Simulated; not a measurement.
Computed results, one entry a study.

```cif
data_baag3cl3o
_symmetry_space_group_name_H-M 'P4/mmm'
_symmetry_Int_Tables_number 123
_cell_length_a 3.8535
_cell_length_b 3.8535
_cell_length_c 12.1065
_cell_angle_alpha 90.000
_cell_angle_beta 90.000
_cell_angle_gamma 90.000
_cell_volume 179.78
loop_
_atom_site_label
_atom_site_type_symbol
_atom_site_symmetry_multiplicity
_atom_site_Wyckoff_symbol
_atom_site_fract_x
_atom_site_fract_y
_atom_site_fract_z
_atom_site_occupancy
Ag1 Ag 2 h 0.50000 0.50000 0.20041 1
Ag2 Ag 1 b 0.00000 0.00000 0.50000 1
Ba1 Ba 1 a 0.00000 0.00000 0.00000 1
Cl1 Cl 2 g 0.00000 0.00000 0.25459 1
Cl2 Cl 1 d 0.50000 0.50000 0.50000 1
O1 O 1 c 0.50000 0.50000 0.00000 1
_calc_subject '(BaO)1(AgCl)3 [001] superlattice, started as rocksalt type: the cell at rest'
_calc_method 'DFT PBE, scalar-relativistic, plane waves, PAW'
_calc_program 'unnamed code'
_calc_settings_of_one_run 'cutoff 420 eV, 8×8×4 k-mesh, Methfessel-Paxton occupations, smearing width 0.15 eV'
_calc_cost '4 runs, 57 s in all on 8 threads of Arm Neoverse V2, shared host (the runs of this entry)'
_calc_notes 'The structure was built from a prototype and need not be the compound’s stable phase. Spin-orbit coupling is left out, which can matter for the heavy elements here. The starting cell was built on a prototype and not taken from a measurement, so the phase need not exist.'
_calc_space_group_after_relaxation_within_0p01_a 'P4/mmm'
_calc_lattice_constant_a '3.854 Å'
_calc_lattice_constant_b '3.854 Å'
_calc_lattice_constant_c '12.106 Å'
_calc_volume_per_atom '22.5 Å³'
```

[Logs are printed without paths, hosts, clocks, repeated set-up lines and the standing remarks that a program may print on its own settings, such as how far it seeks lower states.]

[Hosts, paths, dates, database ids (printed as entryN), source tags and the programs' standing remarks are cut or masked in the printed files.]
